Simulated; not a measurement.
# 1 ML Cr on W(110), 1 substrate layers: which magnetic order is lowest

A self-consistent run ends on one state, which hangs on the start. Several orders of 1 ML Cr on W(110), 1 substrate layers are therefore started and their energies compared.

Calculated with an electronic-structure code; PBE; plane-wave spin-polarised DFT, collinear, PAW, relaxation of atoms; PAW set soft_1.

### 1. The structure

The cell holds 2 atoms: 1 W and 1 Cr. Cell: a = 2.741 Å, b = 2.741 Å, c = 16.126 Å, α = 90.0°, β = 90.0°, γ = 109.5°. pseudomorphic film on the measured substrate lattice, hard-sphere layer spacings, unrelaxed, 14 A of vacuum. Vacuum lies along c.

### 2. Coarse relaxation

The free atoms are relaxed at fixed cell.

Input file input.yaml:

```yaml
crystal:
  lattice:
    - [1.582345, -2.237774, 0.0]
    - [1.582345, 2.237774, 0.0]
    - [0.0, 0.0, 16.126157]
  atoms:
    - { symbol: W, position: [0.0, 0.0, 0.434077] }
    - { symbol: Cr, position: [0.5, 0.5, 0.565923], spin: 2.5 }
magnetization:
  spin_polarized: true
kpoints:
  mp_grid: { grid: [10, 10, 1] }
hamiltonian:
  xc: pbe
  pseudopotentials: { kind: paw, paw: { folder: soft_1 } }
scf:
  occupations: { method: fermi_dirac, width: 0.15 }
  lower_state_search: "off"
relax:
  adjacent_minimum: "off"
  f_tol: 0.05
  max_steps: 40
```

Launch:

```bash
$ dft run input.yaml --threads 4 --pin off --max-ram 8192MiB --backend cpu --events-out ev --progress --plain --runs-dir out
```

Numbers of over 12 decimals in the logs are rounded to 6 here.

The program printed:

```text
band count auto-derived: 21 (N_el = 28.0; filled up to band 14; 20 by the electrons, moments and atoms)
Engine: dft, aarch64-unknown-linux-gnu
Pseudopotentials: kind: paw
Pseudopotential: W, paw, valence charge 14, recommended cutoff 420 eV (normal), soft_1/W.paw
Pseudopotential: Cr, paw, valence charge 14, recommended cutoff 420 eV (normal), soft_1/Cr.paw
Functional definition: PBE
  parameter kappa = 0.804
  parameter beta = 0.066725
  exchange = pbe_x(kappa = kappa, mu = beta*pi^2/3)
  correlation = pbe_c(beta = beta)
Crystal: 2 atoms, lattice volume = 114.203 Å³
Basis set: ecut = 420 eV, 2275 PW (Γ), exchange–correlation on 40×40×216 points (8 copies of the dense FFT grid, shifted against one another)
Bands: 21, of which v1, the nominal top of the filled ones, is band 14 counted from 1 (13 counted from 0)
Symmetry: 4 space group operations
Space group: Cmm2 (ITA 35), of the structure as read, at distance tolerance 4.9e-5 Å
Magnetic group: BNS 35.165 (UNI 263), of the structure as read, at distance tolerance 4.9e-5 Å
k-points: 31 of 100
Non-local potential: W, projectors of the file, l = 0: 3, l = 1: 2, l = 2: 2, l = 3: 1
Non-local potential: Cr, projectors of the file, l = 0: 3, l = 1: 2, l = 2: 3, l = 3: 1
PAW form: soft (Blöchl's): semilocal exchange-correlation on the pseudo side does not see the compensation charge
PAW one-centre angular grid: W, 590 points (default); XC on 64 Gauss nodes
PAW one-centre angular grid: Cr, 590 points (default); XC on 64 Gauss nodes
Initial density: superposition of atomic densities (neutral atoms: chi_scale 0, normalization atom)
Starting moments: Σ|m| = 2.5 μB on 1 of 2 sites
Initial wavefunctions: pseudopotential atomic-orbital guess
Functional: x = pbe(κ = 0.804, μ = 0.219515), c = pbe(β = 0.066725)
SCF iter   1: F=—  HF=-13764.196459 eV  |F-HF|=—  |Δ(HF+E_count)|=         —  Δρ=1.15e-1 (↑1.15e-1 ↓3.60e-2)  dr2=6.70e1  dr2_m=2.28e0  M=1.296 μB ∫|m|=1.652 μB  β_m=0.30  ethr=3.10e-3  ⟨swp⟩=7.3  Hψ=6840  notcnv=0
preconditioner: auto → LDOS  [metal: Δε(μ)=0.045 eV  Ē_g=5.644 eV  σ=0.150 eV  W_gap=0.08  n_scr=10 (ndim 8)  ℏωp=12.0 eV  f_vac=0.599  D(μ)=2.56/eV (n_scr^D=10)]
spin=Collinear: LDOS preconditioning applied to the charge; magnetization (m = ρ↑ − ρ↓) channel mixes plain (no charge-response kernel on spin).
SCF iter   2: F=—  HF=-13761.375748 eV  |F-HF|=—  |Δ(HF+E_count)|=    2.82e0  Δρ=5.18e-2 (↑5.18e-2 ↓2.26e-2)  dr2=2.29e1  dr2_m=4.41e-1  M=1.636 μB ∫|m|=1.998 μB  β_m=0.30  ethr=3.10e-3  ⟨swp⟩=2.7  Hψ=3183  notcnv=0
SCF iter   3: F=—  HF=-13760.517177 eV  |F-HF|=—  |Δ(HF+E_count)|=   8.59e-1  Δρ=1.33e-2 (↑1.14e-2 ↓1.33e-2)  dr2=5.12e-1  dr2_m=2.45e-2  M=1.973 μB ∫|m|=2.353 μB  β_m=1.00  ethr=3.10e-3  ⟨swp⟩=3.0  Hψ=3022  notcnv=0
SCF iter   4: F=—  HF=-13760.575710 eV  |F-HF|=—  |Δ(HF+E_count)|=   5.85e-2  Δρ=1.61e-2 (↑1.61e-2 ↓5.04e-3)  dr2=1.06e0  dr2_m=4.49e-2  M=1.768 μB ∫|m|=2.227 μB  β_m=0.30  ethr=1.83e-3  ⟨swp⟩=2.3  Hψ=2877  notcnv=0
SCF iter   5: F=—  HF=-13760.540340 eV  |F-HF|=—  |Δ(HF+E_count)|=   3.54e-2  Δρ=4.53e-3 (↑3.03e-3 ↓4.53e-3)  dr2=1.77e-1  dr2_m=2.89e-3  M=1.838 μB ∫|m|=2.298 μB  β_m=1.00  ethr=1.83e-3  ⟨swp⟩=2.3  Hψ=1817  notcnv=0
SCF iter   6: F=—  HF=-13760.551837 eV  |F-HF|=—  |Δ(HF+E_count)|=   1.15e-2  Δρ=2.47e-3 (↑2.47e-3 ↓2.12e-3)  dr2=2.63e-2  dr2_m=1.90e-4  M=1.829 μB ∫|m|=2.304 μB  β_m=1.00  ethr=6.33e-4  ⟨swp⟩=1.8  Hψ=1755  notcnv=0
SCF iter   7: F=—  HF=-13760.550980 eV  |F-HF|=—  |Δ(HF+E_count)|=   8.57e-4  Δρ=1.58e-3 (↑5.34e-4 ↓1.58e-3)  dr2=9.95e-3  dr2_m=7.20e-4  M=1.800 μB ∫|m|=2.276 μB  β_m=0.30  ethr=9.41e-5  ⟨swp⟩=2.1  Hψ=1704  notcnv=0
SCF iter   8: F=—  HF=-13760.551562 eV  |F-HF|=—  |Δ(HF+E_count)|=   5.82e-4  Δρ=1.69e-3 (↑1.69e-3 ↓9.81e-4)  dr2=1.80e-3  dr2_m=1.82e-3  M=1.779 μB ∫|m|=2.253 μB  β_m=0.30  ethr=3.55e-5  ⟨swp⟩=1.5  Hψ=1388  notcnv=0
[...]
SCF iter  42: F=—  HF=-13760.575729 eV  |F-HF|=—  |Δ(HF+E_count)|=   1.55e-4  Δρ=2.16e-4 (↑2.16e-4 ↓6.76e-5)  dr2=6.80e-5  dr2_m=1.45e-5  M=-0.071 μB ∫|m|=0.095 μB  β_m=0.92  ethr=2.11e-8  ⟨swp⟩=4.2  Hψ=3300  notcnv=0
SCF iter  43: F=—  HF=-13760.575874 eV  |F-HF|=—  |Δ(HF+E_count)|=   1.46e-4  Δρ=3.82e-4 (↑3.82e-4 ↓3.27e-4)  dr2=5.56e-4  dr2_m=4.36e-6  M=0.029 μB ∫|m|=0.037 μB  β_m=0.96  ethr=2.11e-8  ⟨swp⟩=5.5  Hψ=4513  notcnv=0  recentre
SCF iter  44: F=—  HF=-13760.575818 eV  |F-HF|=—  |Δ(HF+E_count)|=   5.61e-5  Δρ=1.96e-4 (↑1.84e-4 ↓1.96e-4)  dr2=1.66e-4  dr2_m=9.98e-7  M=0.003 μB ∫|m|=0.003 μB  β_m=0.98  ethr=2.11e-8  ⟨swp⟩=2.8  Hψ=2611  notcnv=0
SCF iter  45: F=—  HF=-13760.575808 eV  |F-HF|=—  |Δ(HF+E_count)|=   1.06e-5  Δρ=1.48e-4 (↑1.48e-4 ↓1.46e-4)  dr2=9.52e-5  dr2_m=4.78e-7  M=0.008 μB ∫|m|=0.010 μB  β_m=0.96  ethr=2.11e-8  ⟨swp⟩=2.1  Hψ=1941  notcnv=0
SCF iter  46: F=—  HF=-13760.575799 eV  |F-HF|=—  |Δ(HF+E_count)|=   8.77e-6  Δρ=1.23e-4 (↑1.23e-4 ↓9.54e-5)  dr2=5.10e-5  dr2_m=5.52e-7  M=0.016 μB ∫|m|=0.021 μB  β_m=0.86  ethr=2.11e-8  ⟨swp⟩=2.1  Hψ=4131  notcnv=0
iter 47 did not close the SCF: its close was put off for a magnetic moment that had not settled (scf_convergence_deferred on its scf_iter line)
SCF iter  47: F=-13760.575793 eV  HF=-13760.575793 eV  |F-HF|=6.32e-7  |Δ(HF+E_count)|=   5.75e-6  Δρ=1.49e-5 (↑1.49e-5 ↓9.85e-6)  dr2=7.96e-7  dr2_m=2.66e-8  M=0.003 μB ∫|m|=0.004 μB  β_m=0.89  ethr=2.11e-8  ⟨swp⟩=4.0  Hψ=3614  notcnv=0
SCF iter  48: F=-13760.575793 eV  HF=-13760.575793 eV  |F-HF|=6.18e-10  |Δ(HF+E_count)|=   4.06e-8  Δρ=2.53e-6 (↑2.53e-6 ↓2.12e-6)  dr2=8.15e-9  dr2_m=3.73e-9  M=-0.000 μB ∫|m|=0.000 μB  ethr=2.84e-9  ⟨swp⟩=1.1  Hψ=3605  notcnv=0
WARN: the starting moments were not kept: the SCF closed with an absolute magnetisation of 3.0e-4 μB, where they sum to 2.5 μB in size (1 site). That is at most 0.1 of that sum. Measured as dr2_m measures the in/out step, that magnetisation stands 6.3e-8 eV from none, at or under the dr2_threshold of 6.3e-5 eV: it is no larger than a step whose dr2_m would equal this threshold. The system may hold no moment; this SCF [...]
SCF 1 converged in 48 iterations: F = -13760.575793 eV  dr2 = 8.15e-9
[...]
relax step   1: F+E_penalty+E_count = -13760.57579323 eV  Δ(F+E_penalty+E_count) = +0.000e0 eV  max|allowed force component| = 1.816e0 eV/Å  Δτ_max = 0.0000 Å  (48 SCF iters, dr2 threshold 6.25e-5 eV, accepted)
[...]
relax step   2: F+E_penalty+E_count = -13760.90945215 eV  Δ(F+E_penalty+E_count) = -3.337e-1 eV  max|allowed force component| = 7.211e-1 eV/Å  Δτ_max = 0.1950 Å  (11 SCF iters, dr2 threshold 1.00e-4 eV, accepted)
[...]
relax step   4: F+E_penalty+E_count = -13760.93266041 eV  Δ(F+E_penalty+E_count) = -2.528e-8 eV  max|allowed force component| = 3.875e-2 eV/Å  Δτ_max = 0.0000 Å  (7 SCF iters, accepted)
SCF converged after 7 iterations
Magnetization: 0.0000 μB (14.0000 up, 14.0000 down)
Absolute magnetization: 0.0000 μB (∫|ρ↑−ρ↓|, with the PAW one-centre terms)
Spin contamination: 0.0000 ħ² per cell (⟨S²⟩ above its minimum at these occupations)
Per-site moments (μB) at R_I (Å): [(-2.4755357886079313e-6, 0.990772), (2.1953600594333115e-5, 0.990772)]
Free energy (F): -13760.932660 eV
Harris-Foulkes:  -13760.932660 eV  (|F-HF|=6.55e-11)
Internal energy: -13760.742179 eV  (E = F + TS)
E sigma→0 (E₀):  -13760.837420 eV
Entropy (-TS):   -0.190481 eV (-95.241 meV/atom)
Fermi energy:    1.813693 eV
--- Per-component energies (eV) ---
  E_band       = -752.515231
  E_kinetic    = 721.876161
  E_local      = -18468.337882  (includes V_loc(G=0)·N_el)
  E_nonlocal   = 19.424738
  E_hartree    = 8891.994921
  E_xc         = -380.293658
  E_vxc        = -374.329259  (∫ρ·V_xc dr)
  E_paw        = -9798.051099  (= ΣΔE_a)
  E_vpaw       = -435.139720  (= ΣTr[D̂ρ^β])
  E_aug_tail   = 0.000989  (compensation charges beyond the density's cutoff)
  E_ewald      = 5252.643650
  E_smearing   = -0.190481  (= −TS)
  E_closure    = 0.000000  (closes the sum)
  Σ components = -13760.932660   (vs F -13760.932660, Δ=0.00e0)
--- Forces (eV/Å), atoms counted from 1 ---
  atom   1  W      0.00000000     0.00000000     0.03874661
  atom   2  Cr     0.00000000     0.00000000    -0.03874601
  max |Σ_I F_I| component: 6.02e-7 eV/Å
--- Relaxed structure (4 steps of the walk, 4 accepted, 0 SCFs on fresh bases) ---
  F+E_penalty+E_count = -13760.93266041 eV   max|allowed force component| = 3.875e-2 eV/Å
  atoms:
    - { symbol: W, position: [0.0, 0.0, 0.443974] }
    - { symbol: Cr, position: [0.5, 0.5, 0.556026] }
```

The job ended after 38 s (4 threads of Arm Neoverse V1, shared host; peak memory 0.51 GiB; 2.4 min of CPU time).

Relaxation path:

| step | energy less that of the first step (eV) | largest force component (eV/Å) |
| --- | --- | --- |
| 1 | 0.0000 | 1.8162 |
| 2 | -0.3337 | 0.7211 |
| 3 | -0.3569 | 0.0387 |
| 4 | -0.3569 | 0.0387 |

The run keeps the 4 symmetry operations that it works with, so distortions that break them were not tested.

The atoms that moved most (Å):

| atom | dx | dy | dz | length |
| --- | --- | --- | --- | --- |
| W1 | 0.000 | 0.000 | 0.160 | 0.160 |
| Cr2 | 0.000 | 0.000 | -0.160 | 0.160 |

Final coordinates:

```cif
data_structure
_symmetry_space_group_name_H-M 'P 1'
_symmetry_Int_Tables_number 1
_cell_length_a 2.7407
_cell_length_b 2.7407
_cell_length_c 16.1262
_cell_angle_alpha 90.000
_cell_angle_beta 90.000
_cell_angle_gamma 109.471
_cell_volume 114.20
loop_
_atom_site_label
_atom_site_type_symbol
_atom_site_fract_x
_atom_site_fract_y
_atom_site_fract_z
_atom_site_occupancy
W1 W 0.00000 0.00000 0.44397 1
Cr2 Cr 0.50000 0.50000 0.55603 1
```

The relaxation ends 178 meV an atom lower, with a largest force component of 0.039 eV/Å.

### 3. Relaxing the structure

The relaxation goes on from the geometry reached so far.

input.yaml, the sections that differ from step 2:

```yaml
crystal:
  lattice:
    - [1.582345, -2.237774, 0.0]
    - [1.582345, 2.237774, 0.0]
    - [0.0, 0.0, 16.126157]
  atoms:
    - { symbol: W, position: [0.0, 0.0, 0.4439737] }
    - { symbol: Cr, position: [0.5, 0.5, 0.5560263], spin: 2.5 }
kpoints:
  mp_grid: { grid: [14, 14, 1] }
relax:
  adjacent_minimum: "off"
  f_tol: 0.01
  max_steps: 60
# magnetization, hamiltonian, scf: as in step 2
```

The program printed:

```text
[...]
Crystal: 2 atoms, lattice volume = 114.203 Å³
Basis set: ecut = 420 eV, 2275 PW (Γ), exchange–correlation on 40×40×216 points (8 copies of the dense FFT grid, shifted against one another)
Bands: 21, of which v1, the nominal top of the filled ones, is band 14 counted from 1 (13 counted from 0)
Symmetry: 4 space group operations
[...]
k-points: 57 of 196
[...]
Starting moments: Σ|m| = 2.5 μB on 1 of 2 sites
[...]
SCF iter   1: F=—  HF=-13764.465599 eV  |F-HF|=—  |Δ(HF+E_count)|=         —  Δρ=1.11e-1 (↑1.11e-1 ↓3.54e-2)  dr2=5.35e1  dr2_m=2.44e0  M=1.128 μB ∫|m|=1.575 μB  β_m=0.30  ethr=3.10e-3  ⟨swp⟩=7.4  Hψ=13228  notcnv=0
[...]
SCF iter  13: F=—  HF=-13760.889643 eV  |F-HF|=—  |Δ(HF+E_count)|=   5.36e-3  Δρ=5.95e-3 (↑5.95e-3 ↓5.62e-3)  dr2=2.14e-4  dr2_m=3.50e-2  M=0.695 μB ∫|m|=1.042 μB  β_m=0.30  ethr=1.75e-8  ⟨swp⟩=3.3  Hψ=5487  notcnv=0
[...]
spin-set hold released at iteration 13 (site moments contracting): the magnetisation degrees of freedom join the quasi-Newton model from the next iteration; the mixer history was flushed
SCF iter  14: F=—  HF=-13760.894441 eV  |F-HF|=—  |Δ(HF+E_count)|=   4.80e-3  Δρ=5.58e-3 (↑5.58e-3 ↓5.27e-3)  dr2=3.04e-4  dr2_m=3.07e-2  M=0.655 μB ∫|m|=0.986 μB  β_m=0.15  ethr=1.75e-8  ⟨swp⟩=3.7  Hψ=5538  notcnv=0
[...]
SCF iter  25: F=-13760.936543 eV  HF=-13760.936543 eV  |F-HF|=2.15e-10  |Δ(HF+E_count)|=   1.57e-9  Δρ=4.02e-7 (↑3.89e-7 ↓4.02e-7)  dr2=8.01e-11  dr2_m=1.47e-10  M=0.000 μB ∫|m|=0.000 μB  ethr=1.25e-11  ⟨swp⟩=1.0  Hψ=6653  notcnv=0
[...]
SCF 1 converged in 25 iterations: F = -13760.936543 eV  dr2 = 8.01e-11
[...]
relax step   1: F+E_penalty+E_count = -13760.93654319 eV  Δ(F+E_penalty+E_count) = +0.000e0 eV  max|allowed force component| = 4.626e-2 eV/Å  Δτ_max = 0.0000 Å  (25 SCF iters, dr2 threshold 2.50e-6 eV, accepted)
[...]
relax step   2: F+E_penalty+E_count = -13760.93664976 eV  Δ(F+E_penalty+E_count) = -1.066e-4 eV  max|allowed force component| = 7.816e-3 eV/Å  Δτ_max = 0.0020 Å  (10 SCF iters, dr2 threshold 1.34e-7 eV, accepted)
[...]
relax step   3: F+E_penalty+E_count = -13760.93664976 eV  Δ(F+E_penalty+E_count) = -5.712e-10 eV  max|allowed force component| = 7.812e-3 eV/Å  Δτ_max = 0.0000 Å  (2 SCF iters, accepted)
SCF converged after 2 iterations
Magnetization: 0.0000 μB (14.0000 up, 14.0000 down)
Absolute magnetization: 0.0000 μB (∫|ρ↑−ρ↓|, with the PAW one-centre terms)
[...]
Per-site moments (μB) at R_I (Å): [(-7.98887037013146e-7, 0.989551), (6.961230581567899e-6, 0.989551)]
Free energy (F): -13760.936650 eV
[...]
Internal energy: -13760.751865 eV  (E = F + TS)
E sigma→0 (E₀):  -13760.844258 eV
Entropy (-TS):   -0.184784 eV (-92.392 meV/atom)
Fermi energy:    1.808498 eV
[...]
--- Forces (eV/Å), atoms counted from 1 ---
  atom   1  W      0.00000000     0.00000000     0.00781269
  atom   2  Cr     0.00000000     0.00000000    -0.00781216
  max |Σ_I F_I| component: 5.28e-7 eV/Å
--- Relaxed structure (3 steps of the walk, 3 accepted, 0 SCFs on fresh bases) ---
  F+E_penalty+E_count = -13760.93664976 eV   max|allowed force component| = 7.812e-3 eV/Å
  atoms:
    - { symbol: W, position: [0.0, 0.0, 0.444096] }
    - { symbol: Cr, position: [0.5, 0.5, 0.555904] }
```

Run time: 35 s. Hardware: 4 threads; peak memory 0.61 GiB; 2.2 min of CPU time.

Hardly anything moved in the relaxation; the energy changed by under 0.2 meV an atom.

### 4. Run 1 (ferro +)

The first start has every moment pointing the same way.

input.yaml, the sections that differ from step 3:

```yaml
crystal:
  lattice:
    - [1.582345, -2.237774, 0.0]
    - [1.582345, 2.237774, 0.0]
    - [0.0, 0.0, 16.126157]
  atoms:
    - { symbol: W, position: [0.0, 0.0, 0.44409572] }
    - { symbol: Cr, position: [0.5, 0.5, 0.55590428], spin: 2.5 }
scf:
  occupations: { method: fermi_dirac, width: 0.15 }
checkpoint:
  write: ground.run
  compress: false
  write_wavefunctions: false
  write_every: 100000
# magnetization, kpoints, hamiltonian: as in step 3
# relax: removed
```

The program printed:

```text
[...]
Crystal: 2 atoms, lattice volume = 114.203 Å³
Basis set: ecut = 420 eV, 2275 PW (Γ)
Bands: 21, of which v1, the nominal top of the filled ones, is band 14 counted from 1 (13 counted from 0)
Symmetry: 4 space group operations
[...]
k-points: 57 of 196
[...]
Starting moments: Σ|m| = 2.5 μB on 1 of 2 sites
[...]
SCF iter   1: F=—  HF=-13764.129253 eV  |F-HF|=—  |Δ(HF+E_count)|=         —  Δρ=8.43e-2 (↑8.43e-2 ↓2.77e-2)  dr2=1.87e1  dr2_m=2.07e0  M=0.677 μB ∫|m|=0.887 μB  β_m=0.30  ethr=3.10e-3  ⟨swp⟩=7.4  Hψ=13234  notcnv=0
[...]
SCF iter  15: F=-13760.936643 eV  HF=-13760.936643 eV  |F-HF|=6.37e-11  |Δ(HF+E_count)|=  8.91e-11  Δρ=1.81e-7 (↑1.81e-7 ↓1.36e-7)  dr2=1.31e-10  dr2_m=5.25e-12  M=0.000 μB ∫|m|=0.000 μB  ethr=3.54e-12  ⟨swp⟩=2.2  Hψ=4490  notcnv=0
SCF 1 converged in 15 iterations: F = -13760.936643 eV  dr2 = 1.31e-10
[...]
SCF converged after 15 iterations
Magnetization: 0.0000 μB (14.0000 up, 14.0000 down)
Absolute magnetization: 0.0000 μB (∫|ρ↑−ρ↓|, with the PAW one-centre terms)
[...]
Per-site moments (μB) at R_I (Å): [(-1.3816732673175105e-6, 0.989551), (9.011071999409273e-6, 0.989551)]
Free energy (F): -13760.936643 eV
[...]
Internal energy: -13760.751858 eV  (E = F + TS)
E sigma→0 (E₀):  -13760.844250 eV
Entropy (-TS):   -0.184784 eV (-92.392 meV/atom)
Fermi energy:    1.808478 eV
[...]
```

Wall time 12 s (4 threads); peak memory 0.59 GiB; 48 s of CPU time.

The column dr2 measures how far the density is from self-consistency, as an energy; F and HF (Harris–Foulkes) agree once it is small.

The site moment vanishes on all atoms.

The run ends non-magnetic by the rule used here (no moment over 0.15 μB; the largest is 0.000).

[end of part 1 of 2]

[Logs and program files are shortened in this print: banners, set-up blocks, solver, clock and traceback lines can be left out without a mark of their own.]

[Logs are printed without paths, hosts, clocks, repeated set-up lines and the standing remarks that a program may print on its own settings, such as how far it seeks lower states.]

[Hosts, paths, dates, database ids (printed as entryN), source tags and the programs' standing remarks are cut or masked in the printed files.]

[Where a cell is said to come from a database of computed structures, the database is the Materials Project.]
